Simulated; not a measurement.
# λ, α²F and ρ(T) of Pt-Al-Pt stack of (100) layers, part 3 of 4

Aim: how strongly do electrons couple to phonons in Pt-Al-Pt stack of (100) layers, and what resistivity does that give?

DFT PBEsol, scalar-relativistic, plane waves, PAW; PAW set soft_1.

So far. Step 5 (Phonons by linear response: q 2×2×1, k 6×6×1): Among the solved wavevectors the lowest mode, translations apart, is 51.9 cm⁻¹, so these are real on this k mesh. Step 6 (Coupling and resistivity: q 2×2×1, k 6×6×1, scattering …): The run stops because a mode is imaginary on the scattering mesh, where no scattering rate is defined; denser k meshes, other smearings and, between solved wavevectors, finer q meshes show whether the instability is real.

## Step 7: Resistivity: q 3×3×1, k 9×9×1, scattering 12×12×1

The next rung changes the q mesh, which sets the reach of the force constants and couplings; the k mesh of the density and its response.

File input.yaml:

```yaml
crystal:
  lattice:
    - [2.743464242, 0.0, 0.0]
    - [0.0, 2.743464242, 0.0]
    - [0.0, 0.0, 31.9000003]
  atoms:
    - { symbol: Pt, position: [0.0, 0.0, 0.183396524] }
    - { symbol: Al, position: [0.5, 0.5, 0.2358934147] }
    - { symbol: Pt, position: [0.0, 0.0, 0.2883903054] }
  periodic: [true, true, false]
kpoints:
  mp_grid: { grid: [9, 9, 1] }
hamiltonian:
  xc: pbesol
  pseudopotentials: { kind: paw, paw: { folder: soft_1 }, xc_functional: pbe }
scf:
  occupations: { method: methfessel_paxton, width: 0.2 }
output:
  eigenvalues: true
phonons:
  method: dfpt
  qmesh: [3, 3, 1]
  temperatures: { t_max: 1000, t_step: 50 }
  qpath:
    path: [[0.0, 0.0, 0.0], [0.0, 0.5, 0.0], [0.5, 0.5, 0.0], [0.0, 0.0, 0.0]]
    npoints: 10
  electrical_resistivity:
    mesh: [12, 12, 1]
    temperatures: [20.0, 50.0, 77.0, 100.0, 150.0, 200.0, 300.0, 400.0, 600.0, 800.0]
  superconductivity: { mesh: [12, 12, 1] }
```

Command:

```console
> dft run input.yaml --threads 4 --pin off --max-ram 12288MiB --backend cpu --events-out ev --progress --plain --runs-dir out
```

Numbers of over 12 decimals in the logs are rounded to 6 here.

Output:

```text
[...]
Crystal: 3 atoms, lattice volume = 240.098 Å³
Basis set: ecut = 420 eV, 4783 PW (Γ), exchange–correlation on 40×40×432 points (8 copies of the dense FFT grid, shifted against one another)
Bands: 24, of which v1, the nominal top of the filled ones, is band 20 counted from 1 (19 counted from 0)
Symmetry: 16 space group operations
k-points: 15 of 81 (irreducible under 8 space group operations)
[...]
SCF iter   1: F=—  HF=-25298.085097 eV  |F-HF|=—  |Δ(HF+E_count)|=         —  Δρ=4.15e-2  dr2=9.00e0  ethr=3.10e-3  ⟨swp⟩=13.4  Hψ=3025  notcnv=0
[...]
SCF iter  11: F=-25296.347010 eV  HF=-25296.347010 eV  |F-HF|=2.33e-10  |Δ(HF+E_count)|=   2.68e-9  S|Δr|=    0.00e0  Δρ=4.01e-8  dr2=2.88e-12  ethr=1.00e-12  ⟨swp⟩=21.3  Hψ=3499  notcnv=0
SCF 1 converged in 11 iterations: F = -25296.347010 eV  dr2 = 2.88e-12
[...]
k-points: 15 of 81
SCF iter   1: F=—  HF=-25298.085097 eV  |F-HF|=—  |Δ(HF+E_count)|=         —  Δρ=4.15e-2  dr2=9.00e0  ethr=3.10e-3  ⟨swp⟩=13.4  Hψ=3025  notcnv=0
[...]
SCF iter  11: F=-25296.347010 eV  HF=-25296.347010 eV  |F-HF|=1.35e-10  |Δ(HF+E_count)|=   2.67e-9  S|Δr|=    0.00e0  Δρ=3.96e-8  dr2=2.83e-12  ethr=1.00e-12  ⟨swp⟩=4.9  Hψ=1167  notcnv=0
SCF 2 converged in 11 iterations: F = -25296.347010 eV  dr2 = 2.83e-12
[...]
SCF converged after 11 iterations
[...]
Free energy (F): -25296.347010 eV
[...]
Internal energy: -25296.344477 eV  (E = F + TS)
E sigma→0 (E₀):  -25296.346377 eV
Entropy (-TS):   -0.002533 eV (-0.844 meV/atom)
Fermi energy:    -5.304596 eV
[...]
--- Band table (eV; the first three rows and the last of 15) ---
  k-point 0: bands = [... 16 lower, -6.7504, -6.7504, -6.1376, -5.7684, -5.7284, -3.6672, -0.1359, 0.0085]
  k-point 1: bands = [... 16 lower, -7.1768, -6.7177, -6.0250, -5.9822, -5.5448, -3.0587, 0.1029, 0.2713]
  k-point 2: bands = [... 16 lower, -7.0942, -6.6955, -6.5953, -6.5027, -4.6767, -1.8431, -0.3311, 0.8122]
  k-point 14: bands = [... 16 lower, -5.0766, -4.8794, -4.2185, -2.9290, -1.8914, -0.7672, -0.1843, -0.1294]
[...]
ASR residual: 3.069e-5 → 0.000e0 eV/Å²; symmetrization residual: 2.145e-7 eV/Å²
[...]
ASR residual per site (eV/Å²): 3.07e-5 1.25e-5 3.05e-5
  Γ frequencies (cm⁻¹): 0.00 0.00 0.00 54.48 54.48 124.13 245.92 245.92 390.67
--- Phonons (arbitrary-q DFPT): 3 irreducible q on the 3×3×1 mesh ---
[...]
interpolated dispersion: 31 rows × 9 modes
[...]
zero-point energy: 0.100583 eV/cell   skipped modes (ω ≤ 0): 3   left out of the sums: 5.79e-4 of the cell's modes: C_V's classical limit lies that fraction below 3 k_B per atom; for a crystal, a wire or a layer, F and S can be off by more, and a phonons.interpolated_qmesh denser along its periods is the remedy for the sampling
--- Electrical resistivity: potentials and phonons of a 3×3×1 supercell ---
  scattering by harmonic phonons alone, with no dipole-dipole term; scattering by other electrons, impurities, surfaces and spin disorder is left out, and so is spin–orbit coupling
  the resistivity is that of a variational response, whose dependence on the energy is improved iteratively
  tensors lie in the sheet's plane, the Hall coefficient along its normal; that, the resistivity and the plasma energy are of the whole cell, vacuum included; the cell is 31.900 Å high
  at the Fermi level of each mesh (of a tensor half of its trace):
           mesh   spin    states/(eV spin)  plasma energy (eV)         λ      λ_tr    ħω_log (meV)
        12×12×1                     0.4767              3.9194    0.2015    0.1664           9.696
          6×6×1                     0.3871              2.6816    0.1700    0.1521           9.673
          3×3×1                    21.7998              4.6159    1.9837   16.6951          14.662
  resistivity on the deck's mesh, µΩ·cm:
     T (K)       trace/2  mesh converged            xx            yy            zz    lowest order   relaxation time
     20.00     6.9590e-2              no     6.9590e-2     6.9590e-2      0.0000e0       1.3027e-1         1.1845e-1
     50.00     9.6034e-1              no     9.6034e-1     9.6034e-1      0.0000e0        1.2249e0          1.3160e0
     77.00      2.1253e0              no      2.1253e0      2.1253e0      0.0000e0        2.4733e0          2.7643e0
    100.00      3.1338e0              no      3.1338e0      3.1338e0      0.0000e0        3.5455e0          4.0109e0
    150.00      5.2928e0              no      5.2928e0      5.2928e0      0.0000e0        5.8601e0          6.7196e0
    200.00      7.4105e0              no      7.4105e0      7.4105e0      0.0000e0        8.1447e0          9.4139e0
    300.00      1.1550e1              no      1.1550e1      1.1550e1      0.0000e0        1.2630e1          1.4715e1
    400.00      1.5613e1              no      1.5613e1      1.5613e1      0.0000e0        1.7040e1          1.9925e1
    600.00      2.3656e1              no      2.3656e1      2.3656e1      0.0000e0        2.5796e1          3.0236e1
    800.00      3.1737e1              no      3.1737e1      3.1737e1      0.0000e0        3.4660e1          4.0559e1
  sheet resistance at 20 K: 0.2181 Ω
  mean free path at 20 K (of a tensor half of its trace): 6544 nm by what each carries, 4806 by the Fermi surface alone
  sheet resistance at 50 K: 3.010 Ω
[...]
sheet resistance at 77 K: 6.662 Ω
[...]
sheet resistance at 100 K: 9.824 Ω
[...]
sheet resistance at 150 K: 16.59 Ω
[...]
sheet resistance at 200 K: 23.23 Ω
[...]
sheet resistance at 300 K: 36.21 Ω
[...]
sheet resistance at 400 K: 48.94 Ω
[...]
sheet resistance at 600 K: 74.16 Ω
[...]
sheet resistance at 800 K: 99.49 Ω
[...]
the resistivity times a path that all electrons share, by the Fermi surface of the deck's mesh alone (half of the trace): 3.345e-15 Ω·m²
  not converged in the mesh (λ; λ_tr; the resistivity at 20 K by 44.64 %; the resistivity at 50 K by 60.55 %; the resistivity at 77 K by 72.97 %; the resistivity at 100 K by 78.44 %; the resistivity at 150 K by 83.44 %; the resistivity at 200 K by 85.32 %; the resistivity at 300 K by 86.80 %; the resistivity at 400 K by 87.41 %; the resistivity at 600 K by 88.02 %; the resistivity at 800 K by 88.40 %): between neighb [...]
  vibrations of 9 cells: unjudged by the run; compare a larger repeat
  the changes of the potential over all sites missed a rigid shift's by 1.02 % (the site terms' by 0.01 %)
--- Superconductivity: potentials and phonons of a 3×3×1 supercell ---
           mesh         λ    ħω_log (meV)  μ* declared at (meV)
        12×12×1    0.2015           9.696               17.066
          6×6×1    0.1700           9.673               16.687
          3×3×1    1.9837          14.662               15.548
  λ by the species' shares of the modes' patterns: Pt 0.1787, Al 0.0228
  with the Fermi level up to 56.1 meV (the hardest mode) off, states and modes as they are: density of states 0.4758 to 0.4814 /eV of one spin and cell, λ 0.2015 to 0.2023
  transition temperature on the deck's mesh (K), isotropic and anisotropic, restricted to the Fermi surface (FSR) and over the full bandwidth (FBW), and the last with the density of states resolved in a narrower window:
        μ*   McMillan   Allen–Dynes      iso. FSR      iso. FBW    aniso. FSR    aniso. FBW  narrow window
      0.08      0.001         0.001    none_found    none_found    none_found    none_found     none_found
      0.10      0.000         0.000    none_found    none_found    none_found    none_found     none_found
      0.12      0.000         0.000    none_found    none_found    none_found    none_found     none_found
      0.13      0.000         0.000    none_found    none_found    none_found    none_found     none_found
      0.14      0.000         0.000    none_found    none_found    none_found    none_found     none_found
      0.16      0.000         0.000    none_found    none_found    none_found    none_found     none_found
      0.20          -             -    none_found    none_found    none_found    none_found     none_found
  none_found: no transition down to 0.1 K
  isotope coefficients −∂ln Tc/∂ln M under μ* = 0.13, the force constants as they are, of the isotropic transitions restricted to the Fermi surface and over the full bandwidth: Pt - and -, Al - and -
  not converged in the mesh (λ): between neighbouring meshes, the two finest first, λ moves by 15.67 % and 1067.15 % and the anisotropic transition temperature over the full bandwidth at μ* = 0.13 by nothing (neither mesh has one) and (not known); converged means that the two finest part by at most 2.00 % and 5.00 %
  vibrations of 9 cells: unjudged by the run; compare a larger repeat
[...]
```

Run time: 4.3 min. Hardware: 4 threads of Arm Neoverse V1, shared host; peak memory 3.6 GiB; 17 min of CPU time.

Numbers from this step:

```yaml
zero_point_energy: 0.1006 eV/cell
share_of_imaginary_modes_in_the_plain_interpolation_between_solved_wavevectors: 0
highest_frequency_solved_or_plainly_interpolated: 452.4 cm⁻¹
cell_height: 31.9 Å
sheet_resistance_300k: 36.21 Ω/square, mean in the plane
resistivity_at_300_k: 11.55 μΩ cm, mean of the axes, of the whole cell with its vacuum
coupling_constant_lambda: 0.2015
density_of_states_at_the_fermi_level: 0.4767 states/eV a spin and cell
log_mean_phonon_energy_omega_log: 9.696 meV
transport_coupling_constant_lambda_tr: 0.1664, 0.1664, 0 (xx, yy, zz)
drude_plasma_energy: 3.919, 3.919, 0 eV (xx, yy, zz), of the whole cell with its vacuum
second_moment_phonon_energy_omega: 17.07 meV
```

The Eliashberg function α²F has structure finer than the step of the table below, so its rows give means over 2 meV, whole bins alone (the curve runs from 0.219 to 55.9 meV). Peaks (meV: height): α²F 6.8: 0.105, 13.8: 0.0667, 15.6: 0.117, 47.5: 0.0852; α²F tr 11.2: 0.0951, 13.8: 0.0674, 15.6: 0.108, 19.5: 0.0425, 37.0: 0.0153, 45.4: 0.0348.

Eliashberg function α²F against phonon energy; means over each step:

```csv
phonon energy (meV),α²F,α²F tr
2,0.00514,0.00213
4,0.0109,0.00654
6,0.0505,0.0254
8,0.0785,0.0558
10,0.0643,0.0671
12,0.0585,0.0729
14,0.0600,0.0587
16,0.0635,0.0762
18,0.0260,0.0306
20,0.0228,0.0241
22,6.0e-4,2.3e-4
24,0,0
26,0,0
28,1.9e-4,1.6e-4
30,0.00126,8.8e-4
32,0.00340,0.00206
34,0.00452,0.00308
36,0.00784,0.00802
38,0.0128,0.0128
40,0.0131,0.0103
42,0.0116,0.00815
44,0.0146,0.0120
46,0.0467,0.0270
48,0.0523,0.0195
50,0.00906,0.00812
52,0.0104,0.0102
54,0.0140,0.0123
```

The self-energy step met imaginary modes, so this run fell back to plain Fourier phonons and is not comparable with runs that kept it. By its own test the run is not converged in the mesh. λ = 0.202 and 36.2 Ω per square at 300 K. The run's own test puts 87 % between its two finest meshes on the component of the resistivity at 300 K that moves most, so it is not converged. By the run's own test λ moves by 16 % between its two finest scattering meshes.

## Step 8: Electron–phonon run: scattering mesh 20×20×1

The next rung changes the scattering mesh, which samples the Fermi surface.

Changes to input.yaml since step 7:

```diff
@@ -27,4 +27,4 @@
   electrical_resistivity:
-    mesh: [12, 12, 1]
+    mesh: [20, 20, 1]
     temperatures: [20.0, 50.0, 77.0, 100.0, 150.0, 200.0, 300.0, 400.0, 600.0, 800.0]
-  superconductivity: { mesh: [12, 12, 1] }
+  superconductivity: { mesh: [20, 20, 1] }
```

Output:

```text
[...]
Crystal: 3 atoms, lattice volume = 240.098 Å³
Basis set: ecut = 420 eV, 4783 PW (Γ), exchange–correlation on 40×40×432 points (8 copies of the dense FFT grid, shifted against one another)
Bands: 24, of which v1, the nominal top of the filled ones, is band 20 counted from 1 (19 counted from 0)
Symmetry: 16 space group operations
k-points: 15 of 81 (irreducible under 8 space group operations)
[...]
0.14      0.000         0.000    none_found    none_found    none_found    none_found     none_found
      0.16      0.000         0.000    none_found    none_found    none_found    none_found     none_found
      0.20          -             -    none_found    none_found    none_found    none_found     none_found
  none_found: no transition down to 0.1 K
[...]
vibrations of 9 cells: unjudged by the run; compare a larger repeat
[...]
[key lines of the parts left out:]
SCF converged after 11 iterations
Free energy (F): -25296.347010 eV
Fermi energy:    -5.304596 eV
```

The job ended after 4.5 min (4 threads; peak memory 3.6 GiB).

This step gave:

```
sheet resistance 300K                : 35.43 Ω/square, mean in the plane
resistivity at 300 K                 : 11.3 μΩ cm, mean of the axes, of the whole cell with its vacuum
coupling constant λ                  : 0.1937
density of states at the Fermi level : 0.4735 states/eV a spin and cell
log mean phonon energy ħω_log        : 10.01 meV
transport coupling constant λ_tr     : 0.1667, 0.1667, 0 (xx, yy, zz)
Drude plasma energy                  : 3.962, 3.962, 0 eV (xx, yy, zz), of the whole cell with its vacuum
second-moment phonon energy ħω₂      : 17.48 meV
```

The Eliashberg function α²F has structure finer than the step of the table below, so its rows give means over 2 meV, whole bins alone (the curve runs from 0.219 to 55.9 meV). Peaks (meV: height): α²F 6.8: 0.104, 14.2: 0.0734, 15.6: 0.124, 44.9: 0.0497, 48.0: 0.0809, 55.4: 0.0257; α²F tr 12.1: 0.092, 16.0: 0.113, 19.5: 0.0475, 44.9: 0.0277.

The Eliashberg function α²F by phonon energy; means over each step:

```csv
phonon energy (meV),α²F,α²F tr
2,0.00362,0.00129
4,0.0124,0.00679
6,0.0460,0.0258
8,0.0683,0.0510
10,0.0586,0.0596
12,0.0606,0.0808
14,0.0617,0.0627
16,0.0693,0.0865
18,0.0260,0.0309
20,0.0253,0.0267
22,9.6e-4,4.3e-4
24,0,0
26,0,0
28,3.3e-4,2.5e-4
30,0.00148,0.00100
32,0.00346,0.00194
34,0.00457,0.00304
36,0.00710,0.00684
38,0.0121,0.0135
40,0.0125,0.00987
42,0.0149,0.0104
44,0.0174,0.0139
46,0.0406,0.0236
48,0.0511,0.0183
50,0.00876,0.00744
52,0.00979,0.00970
54,0.0146,0.0122
```

The self-energy step met imaginary modes, so this run fell back to plain Fourier phonons and is not comparable with runs that kept it. By its own test the run is not converged in the mesh. λ = 0.194 and 35.4 Ω per square at 300 K, against 0.202 and 36.2 in the run with q 3×3×1, k 9×9×1, scattering 12×12×1 (-3.9 % and -2.2 %). The run's own test puts 8 % between its two finest meshes on the component of the resistivity at 300 K that moves most, more than that change.

## Step 9: Electron–phonon run: q 3×3×1, k 9×9×1, scattering 16×16×1

The next rung changes the scattering mesh, which samples the Fermi surface.

Changes to input.yaml since step 8:

```diff
@@ -27,4 +27,4 @@
   electrical_resistivity:
-    mesh: [20, 20, 1]
+    mesh: [16, 16, 1]
     temperatures: [20.0, 50.0, 77.0, 100.0, 150.0, 200.0, 300.0, 400.0, 600.0, 800.0]
-  superconductivity: { mesh: [20, 20, 1] }
+  superconductivity: { mesh: [16, 16, 1] }
```

Output:

```text
[...]
Crystal: 3 atoms, lattice volume = 240.098 Å³
Basis set: ecut = 420 eV, 4783 PW (Γ), exchange–correlation on 40×40×432 points (8 copies of the dense FFT grid, shifted against one another)
Bands: 24, of which v1, the nominal top of the filled ones, is band 20 counted from 1 (19 counted from 0)
Symmetry: 16 space group operations
k-points: 15 of 81 (irreducible under 8 space group operations)
[...]
0.14      0.000         0.000    none_found    none_found    none_found    none_found     none_found
      0.16      0.000         0.000    none_found    none_found    none_found    none_found     none_found
      0.20          -             -    none_found    none_found    none_found    none_found     none_found
  none_found: no transition down to 0.1 K
[...]
vibrations of 9 cells: unjudged by the run; compare a larger repeat
[...]
[key lines of the parts left out:]
SCF converged after 11 iterations
Free energy (F): -25296.347010 eV
Fermi energy:    -5.304596 eV
```

Run time: 4.4 min. Hardware: 4 threads; peak memory 3.7 GiB; 17 min of CPU time.

This step gave:

- sheet resistance 300K: 35.07 Ω/square, mean in the plane
- resistivity at 300 K: 11.19 μΩ cm, mean of the axes, of the whole cell with its vacuum
- coupling constant λ: 0.1862
- density of states at the Fermi level: 0.4646 states/eV a spin and cell
- log mean phonon energy ħω_log: 10.19 meV
- transport coupling constant λ_tr: 0.1572, 0.1572, 0 (xx, yy, zz)
- Drude plasma energy: 3.881, 3.881, 0 eV (xx, yy, zz), of the whole cell with its vacuum
- second-moment phonon energy ħω₂: 17.57 meV

(Part 3 of 4 ends here.)

[Logs are printed without paths, hosts, clocks, repeated set-up lines and the standing remarks that a program may print on its own settings, such as how far it seeks lower states.]

[Hosts, paths, dates, database ids (printed as entryN), source tags and the programs' standing remarks are cut or masked in the printed files.]
